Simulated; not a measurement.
# What other settings do to the phonons of BiAs (model cell, started as layered BN type), part 2 of 2

Wanted: the effect of changed and faulty phonon settings on BiAs (model cell, started as layered BN type).

DFT PBEsol, scalar-relativistic, plane waves, PAW.

So far, highest frequency on the path or at a solved wavevector (cm⁻¹): step 3 (response at finite wavevector) 158.

The structure was built from a prototype and need not be the compound's stable phase.

### Step 5. Test: a typed displacement of 0.002 Å

The change under test: a typed displacement of 0.002 Å. A short step drowns in force noise and a long one picks up anharmonic terms. Against the base run the input also has finite displacements, to which this key belongs, in place of linear response, in the unit cell.

Contents of input.yaml:

```yaml
crystal:
  lattice:
    - [4.9820844675, 0.0, 0.0]
    - [-2.4910422338, 4.3146117127, 0.0]
    - [0.0, 0.0, 6.0463763251]
  atoms:
    - { symbol: Bi, position: [0.3333333333, 0.6666666667, 0.25] }
    - { symbol: Bi, position: [0.6666666667, 0.3333333333, 0.75] }
    - { symbol: As, position: [0.6666666667, 0.3333333333, 0.25] }
    - { symbol: As, position: [0.3333333333, 0.6666666667, 0.75] }
kpoints:
  mp_grid: { grid: [12, 12, 8] }
hamiltonian:
  xc: pbesol
scf:
  occupations: { method: methfessel_paxton, width: 0.2 }
output:
  eigenvalues: true
phonons:
  method: fd
  supercell: [1, 1, 1]
  amplitude: 0.002
```

Run with:

```bash
> dft run input.yaml --threads 4 --pin off --max-ram 7168MiB --backend cpu --events-out ev --progress --plain --runs-dir out
```

Numbers of over 12 decimals in the logs are rounded to 6 here.

What it wrote:

```text
[...]
Crystal: 4 atoms, lattice volume = 129.971 Å³
Basis set: ecut = 420 eV, 2559 PW (Γ), exchange–correlation on 72×72×90 points (8 copies of the dense FFT grid, shifted against one another)
Bands: 36, of which v1, the nominal top of the filled ones, is band 30 counted from 1 (29 counted from 0)
Symmetry: 24 space group operations
k-points: 95 of 1152
[...]
SCF iter   1: F=—  HF=-34109.409554 eV  |F-HF|=—  |Δ(HF+E_count)|=         —  Δρ=1.66e-3  dr2=3.84e-3  ethr=1.77e-3  ⟨swp⟩=6.2  Hψ=13533  notcnv=0
[...]
SCF iter   8: F=-34109.408118 eV  HF=-34109.408118 eV  |F-HF|=2.18e-11  |Δ(HF+E_count)|=  5.82e-10  S|Δr|=    0.00e0  Δρ=1.42e-7  dr2=1.81e-11  ethr=1.00e-12  ⟨swp⟩=6.4  Hψ=17990  notcnv=0
SCF 1 converged in 8 iterations: F = -34109.408118 eV  dr2 = 1.81e-11
[...]
Symmetry: 2 space group operations
k-points: 370 of 1152 (time reversal used)
[...]
SCF iter   6: F=-34109.408109 eV  HF=-34109.408109 eV  |F-HF|=7.28e-12  |Δ(HF+E_count)|=  1.46e-11  S|Δr|=    0.00e0  Δρ=2.36e-8  dr2=7.91e-13  ethr=1.00e-12  ⟨swp⟩=6.0  Hψ=63330  notcnv=0
SCF 2 converged in 6 iterations: F = -34109.408109 eV  dr2 = 7.91e-13
Symmetry: 6 space group operations
k-points: 131 of 1152 (time reversal used)
[...]
SCF iter   6: F=-34109.408118 eV  HF=-34109.408118 eV  |F-HF|=0.00e0  |Δ(HF+E_count)|=  7.28e-12  S|Δr|=    0.00e0  Δρ=3.15e-8  dr2=1.83e-12  ethr=1.00e-12  ⟨swp⟩=5.2  Hψ=22554  notcnv=0
SCF 3 converged in 6 iterations: F = -34109.408118 eV  dr2 = 1.83e-12
[...]
SCF iter   4: F=-34109.408118 eV  HF=-34109.408118 eV  |F-HF|=7.28e-12  |Δ(HF+E_count)|=    0.00e0  S|Δr|=    0.00e0  Δρ=1.89e-8  dr2=5.61e-13  ethr=1.00e-12  ⟨swp⟩=5.8  Hψ=20631  notcnv=0
SCF 4 converged in 4 iterations: F = -34109.408118 eV  dr2 = 5.61e-13
[...]
SCF iter   6: F=-34109.408110 eV  HF=-34109.408110 eV  |F-HF|=0.00e0  |Δ(HF+E_count)|=  7.28e-12  S|Δr|=    0.00e0  Δρ=4.24e-8  dr2=3.17e-12  ethr=1.00e-12  ⟨swp⟩=6.0  Hψ=63226  notcnv=0
SCF 5 converged in 6 iterations: F = -34109.408110 eV  dr2 = 3.17e-12
[...]
SCF iter   7: F=-34109.408116 eV  HF=-34109.408116 eV  |F-HF|=1.46e-11  |Δ(HF+E_count)|=    0.00e0  S|Δr|=    0.00e0  Δρ=2.22e-8  dr2=7.74e-13  ethr=1.00e-12  ⟨swp⟩=6.0  Hψ=21076  notcnv=0
SCF 6 converged in 7 iterations: F = -34109.408116 eV  dr2 = 7.74e-13
[...]
SCF iter   4: F=-34109.408116 eV  HF=-34109.408116 eV  |F-HF|=7.28e-12  |Δ(HF+E_count)|=  2.18e-11  S|Δr|=    0.00e0  Δρ=1.51e-8  dr2=4.03e-13  ethr=1.00e-12  ⟨swp⟩=5.7  Hψ=20953  notcnv=0
SCF 7 converged in 4 iterations: F = -34109.408116 eV  dr2 = 4.03e-13
SCF converged after 8 iterations
[...]
Free energy (F): -34109.408118 eV
[...]
Internal energy: -34109.409061 eV  (E = F + TS)
E sigma→0 (E₀):  -34109.408354 eV
Entropy (-TS):   0.000943 eV (0.236 meV/atom)
Fermi energy:    8.359430 eV
[...]
--- Band table (eV; the first three rows and the last of 95) ---
  k-point 0: bands = [... 26 lower, 4.5971, 6.4983, 6.4983, 6.5525, 8.5249, 8.5249, 10.7702, 10.7702, ... 2 higher]
  k-point 1: bands = [... 26 lower, 4.6520, 6.3982, 6.3982, 6.8583, 8.5736, 8.5736, 10.6161, 10.6161, ... 2 higher]
  k-point 2: bands = [... 26 lower, 4.8130, 6.1311, 6.1311, 7.6411, 8.7268, 8.7268, 9.6059, 10.2396, ... 2 higher]
  k-point 94: bands = [... 26 lower, 7.5340, 7.5340, 8.1585, 8.1585, 8.4592, 8.4592, 9.0323, 9.0323, ... 2 higher]
--- Phonons: 6 displaced members + reference (amplitude 0.002 Å, Σ member SCF iterations 33) ---
  symmetry images taken by strict's conditions (phonons.symmetry_images: auto; settled by no image being taken that strict refuses)
  ASR residual: 9.547e-5 → 0.000e0 eV/Å²; symmetrization residual: 4.058e-5 eV/Å²
  largest component of a force at the reference: 9.6e-16 eV/Å
  ASR residual per site (eV/Å²): 9.55e-5 9.55e-5 8.04e-5 8.04e-5
[...]
```

Elapsed: 1.7 min, on 4 threads of Arm Neoverse V2, shared host; peak memory 1.5 GiB; 6.8 min of CPU time.

Numbers from this step:

```yaml
sum_rule_residual_before_enforcement: 9.55e-5 eV/Å²
```

Patterns of degenerate modes are one choice out of their space. Modes at Γ, with each element's share of the kinetic energy (negative means imaginary):

| mode | frequency (cm⁻¹) | symmetry | Bi % | As % |
| --- | --- | --- | --- | --- |
| 1 | -107.1 | A2u | 26 | 74 |
| 2 | -7.9 | E2g | 71 | 29 |
| 3 | -7.9 | E2g | 71 | 29 |
| 4 | 0.0 | acoustic | 74 | 26 |
| 5 | 0.0 | acoustic | 74 | 26 |
| 6 | 0.0 | acoustic | 74 | 26 |
| 7 | 51.0 | B1g | 92 | 8 |
| 8 | 123.4 | B1g | 8 | 92 |
| 9 | 140.7 | E2g | 29 | 71 |
| 10 | 140.7 | E2g | 29 | 71 |
| 11 | 145.4 | E1u | 26 | 74 |
| 12 | 145.4 | E1u | 26 | 74 |

With finite displacements and a typed displacement of 0.002 Å in place of linear response, the modes at Γ move by less than 0.1 cm⁻¹.

### Step 6. Summary of results

| Property | Result |
| --- | --- |
| highest optical mode at the zone centre (no LO-TO term), base | 145 cm⁻¹ |
| lowest optical zone-centre mode, base | -107 cm⁻¹ |
| highest optical mode at the zone centre (no LO-TO term), a typed displacement of 0.002 Å | 145 cm⁻¹ |
| lowest optical zone-centre mode, a typed displacement of 0.002 Å | -107 cm⁻¹ |

In words: With a path without a q mesh the run was refused at the start: a path without a q mesh. With finite displacements and a typed displacement of 0.002 Å in place of linear response, the modes at Γ move by less than 0.1 cm⁻¹. The base run itself has imaginary modes: it ran to its end, but the structure is not a minimum. With no gap, or one that is small against the smearing, the frequencies hang on the k mesh and the smearing, most of all near Kohn anomalies. Spin-orbit coupling is left out, which can matter for the heavy elements here. A phonon run warned that its eigensolver left some bands unconverged in a pass. The starting cell was built on a prototype and not taken from a measurement, so the phase need not exist. These are harmonic frequencies at zero temperature: anharmonic shifts, linewidths and thermal expansion are left out.

[Logs are printed without paths, hosts, clocks, repeated set-up lines and the standing remarks that a program may print on its own settings, such as how far it seeks lower states.]

[Hosts, paths, dates, database ids (printed as entryN), source tags and the programs' standing remarks are cut or masked in the printed files.]
